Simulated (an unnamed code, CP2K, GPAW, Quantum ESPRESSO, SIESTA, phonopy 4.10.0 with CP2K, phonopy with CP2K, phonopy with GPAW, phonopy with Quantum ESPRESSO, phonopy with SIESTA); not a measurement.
# KSrBr3 (Pm-3m): zone-centre modes from displaced atoms, part 3 of 3

Wanted: relaxed cell and Γ modes of KSrBr3 (Pm-3m), from more than one program.

Quantum ESPRESSO 7.5; DFT PBEsol, scalar-relativistic, plane waves, PseudoDojo norm-conserving pseudopotentials (first level; the others are named where they enter).

So far, highest optical zone-centre mode (no LO-TO term) (cm⁻¹): step 5 (force constants by phonopy, Quantum ESPRESSO PBEsol (own cell)) 180; step 7 (from forces to phonons, SIESTA PBEsol SZP) 238; step 10 (from forces to phonons, GPAW LDA dzp) 184.

The structure was built from a prototype and need not be the compound's stable phase.

**13. Force constants by phonopy, CP2K GFN1-xTB**

Level of this step: GFN1-xTB tight binding, periodic (phonopy 4.10.0 with CP2K).

Contents of phonons.py:

```python
import numpy as np
import phonopy

ph = phonopy.load('phonopy_disp.yaml', produce_fc=False, is_nac=False)
f = np.load('forces.npy')
ph.forces = f - f.mean(axis=1, keepdims=True)
ph.produce_force_constants()
ph.symmetrize_force_constants()
ph.run_qpoints([[0, 0, 0]])
print('THz', np.round(ph.qpoints.frequencies[0], 3))
ph.set_irreps([0, 0, 0], degeneracy_tolerance=0.05)
ph.show_irreps()
```

Run with:

```bash
python phonons.py
```

The log of the run:

```text
THz [-0.602 -0.602 -0.602 -0.562 -0.562 -0.562 -0.    -0.     0.     4.914
  4.914  4.914 10.699 10.699 10.699]

-------------------------------
  Irreducible representations
-------------------------------
q-point: [0. 0. 0.]
Point group: m-3m
Point group at q-point: m-3m

Original rotation matrices:

     1         2         3         4         5         6
 --------  --------  --------  --------  --------  --------
  1  0  0  -1  0  0   0 -1  0   0  1  0  -1  0  0   1  0  0
  0  1  0   0 -1  0   1  0  0  -1  0  0   0 -1  0   0  1  0
  0  0  1   0  0 -1   0  0  1   0  0 -1   0  0  1   0  0 -1

     7         8         9        10        11        12
 --------  --------  --------  --------  --------  --------
[...]
13        14        15        16        17        18
 --------  --------  --------  --------  --------  --------
[...]
37        38        39        40        41        42
[...]
43        44        45        46        47        48
[...]
Transformation matrix:

 1.000  0.000  0.000
 0.000  1.000  0.000
[...]
C2        sgd       C3        S6        C4        S4
[...]
C3        S6        C2        sgd       C3        S6
[...]
C4        S4        C3        S6        C4        S4
[...]
C3        S6        C2        sgd       C3        S6
 --------  --------  --------  --------  --------  --------
[...]
C2        sgd       C3        S6        C4        S4
 --------  --------  --------  --------  --------  --------
[...]
0  0 -1   0  0  1   0  0 -1   0  0  1   0  0 -1   0  0  1
  0 -1  0   0  1  0  -1  0  0   1  0  0   0  1  0   0 -1  0

Character table:

  1 (  -0.602): Not found. Try adjusting tolerance value in IRREPS.
    ( 6,   0.0) ( 6, 180.0) ( 0,   0.0) ( 0,   0.0) ( 2, 180.0) ( 2,   0.0)
    ( 0,   0.0) ( 0,   0.0) ( 2, 180.0) ( 2,   0.0) ( 0,   0.0) ( 0,   0.0)
    ( 2, 180.0) ( 2,   0.0) ( 0,   0.0) ( 0,   0.0) ( 0,   0.0) ( 0,   0.0)
[...]
7 (  -0.000): T1u
[...]
10 (   4.914): T1u
[...]
13 (  10.699): T1u
[...]
( 0,   0.0) ( 0,   0.0) ( 1, 180.0) ( 1,   0.0) ( 0,   0.0) ( 0,   0.0)
    ( 1, 180.0) ( 1,   0.0) ( 0,   0.0) ( 0,   0.0) ( 1,   0.0) ( 1, 180.0)
```

Worked out from the results:

- highest optical zone-centre mode (no LO-TO term): 356.9 cm⁻¹
- lowest optical zone-centre mode: -20.09 cm⁻¹

No LO-TO term; unit eigenvectors of the mass-weighted matrix. Modes at Γ, with each element's share of the kinetic energy (negative means imaginary):

```
mode  frequency (cm⁻¹)  K %  Sr %  Br %
   1             -20.1    0     0   100
   2             -20.1    0     0   100
   3             -20.1    0     0   100
   4             -18.8   13    26    61
   5             -18.8   13    26    61
   6             -18.8   13    26    61
   7               0.0   11    24    65
   8               0.0   11    24    65
   9               0.0   11    24    65
  10             163.9   13    13    73
  11             163.9   13    13    73
  12             163.9   13    13    73
  13             356.9   63    37     1
  14             356.9   63    37     1
  15             356.9   63    37     1
```

Displacements in mode 1 (-20.1 cm⁻¹), the largest set to 1:
```
K1   0.00  0.00  0.00
Sr2  0.00  0.00  0.00
Br3 -0.05  0.00  0.00
Br4  0.05  0.00 -1.00
Br5  0.00  0.00  1.00
```

Displacements in mode 14 (356.9 cm⁻¹), the largest set to 1:
```
K1   0.00  0.04  1.00
Sr2  0.00 -0.02 -0.51
Br3  0.00  0.00  0.07
Br4  0.00  0.00  0.00
Br5  0.00  0.00  0.00
```

The highest optical mode goes from 180 cm⁻¹ in the first level to 357 cm⁻¹ in the same cell, which was relaxed with PBEsol and not with GFN1-xTB.

**14. The two compared: Quantum ESPRESSO PBEsol PseudoDojo 66 (own cell) and CP2K GFN1-xTB**

Modes are paired by rank here, not by symmetry.

Numbers from this step:

| Property | Result |
| --- | --- |
| root-mean-square difference | 105.8 cm⁻¹ |
| largest difference | 176.6 cm⁻¹ |

Mode numbers are those of the first run; the acoustic modes at Γ are left out. Frequencies side by side, by row:

```
q (reciprocal lattice)  mode  Quantum ESPRESSO PBEsol PseudoDojo 66 (own cell) (cm⁻¹)  CP2K GFN1-xTB (cm⁻¹)
                 0 0 0     1                                                   -55.59                -20.09
                 0 0 0     2                                                   -55.59                -20.09
                 0 0 0     3                                                   -55.59                -20.09
                 0 0 0     4                                                   -20.91                -18.76
                 0 0 0     5                                                   -20.91                -18.76
                 0 0 0     6                                                   -20.91                -18.76
                 0 0 0    10                                                    52.97                 163.9
                 0 0 0    11                                                    52.97                 163.9
                 0 0 0    12                                                    52.97                 163.9
                 0 0 0    13                                                    180.3                 356.9
                 0 0 0    14                                                    180.3                 356.9
                 0 0 0    15                                                    180.3                 356.9
```

The largest difference on the solved modes is 176.6 cm⁻¹, 98 % of the first level's highest frequency, between 180 and 357 cm⁻¹ as paired by rank.

**15. The ladder**

Results are set side by side.

Optical modes at the zone centre, no LO-TO term. Levels:

```
                                           level  volume (Å³/atom)  highest (cm⁻¹)  median (cm⁻¹)  lowest optical (cm⁻¹)  imaginary modes
Quantum ESPRESSO PBEsol PseudoDojo 66 (own cell)             40.53           180.3             16                  -55.6                6
                               SIESTA PBEsol SZP             40.53           238.4            0.6                    -58                6
                                    GPAW LDA dzp             40.53           184.3           26.3                  -29.8                3
                                   CP2K GFN1-xTB             40.53           356.9           72.6                  -20.1                6
```

The highest mode spans 180.3 to 356.9 cm⁻¹ over the rows.

**16. Results**

```json
{
  "space group after relaxation": "Pm-3m",
  "highest and lowest optical mode, Quantum ESPRESSO PBEsol PseudoDojo 66 (own cell)": "180 and -56 cm⁻¹",
  "highest and lowest optical mode, SIESTA PBEsol SZP": "238 and -58 cm⁻¹",
  "highest and lowest optical mode, GPAW LDA dzp": "184 and -30 cm⁻¹",
  "highest and lowest optical mode, CP2K GFN1-xTB": "357 and -20 cm⁻¹",
  "highest optical zone-centre mode (no LO-TO term) (first level)": "180.3 cm⁻¹"
}
```

What this shows: With Quantum ESPRESSO PBEsol the optical modes of KSrBr3 at the zone centre run from 56i to 180 cm⁻¹, so the structure is a saddle point at this level. Without the LO-TO term the highest polar mode is the transverse one. In the first level's cell, GPAW LDA dzp misses Quantum ESPRESSO PBEsol PseudoDojo 66 by 11 %, and CP2K GFN1-xTB, the farthest, misses it by 59 % of its highest frequency (root mean square). Of the further levels SIESTA PBEsol SZP and GPAW LDA dzp stand closest, 22 % apart by the same measure. Imaginary modes count as negative numbers here; near zero a small change of the force constants moves a frequency far, so these shares overstate differences in soft modes and another measure could rank the levels otherwise. The forces of GPAW LDA dzp don't sum to zero, a ripple of the grid, which takes part in the differences above. Where modes are paired by rank, a crossing of modes can hide larger changes than these shares show. Every level has imaginary modes at the zone centre, so this structure is a saddle point. No LO-TO term was added to the displaced-cell results, so polar modes near Γ lack their splitting. Fitted and semiempirical models are trusted only near the systems that they were fitted to. These are harmonic frequencies at zero temperature: anharmonic shifts and linewidths and thermal expansion are left out. The unnamed code's run uses PAW files made for PBE under another functional. The structure is a hypothetical one, built on a prototype.

Wall times in the study that this comes from, which may hold more runs than are used here (KSrBr3, 5 atoms, k-mesh 4×4×4), all on 4 threads of Intel Xeon at 2.70GHz, shared host:

| program | run | level | cutoff | basis | supercell | wall time |
| --- | --- | --- | --- | --- | --- | --- |
| unnamed code | SCF | PBEsol | 420 eV | – | – | 1.8 s |

[Host names and launcher messages were left out of these logs when they were recorded.]

[Logs are printed without paths, hosts, clocks, repeated set-up lines and the standing remarks that a program may print on its own settings, such as how far it seeks lower states.]

[Hosts, paths, dates, database ids (printed as entryN), source tags and the programs' standing remarks are cut or masked in the printed files.]
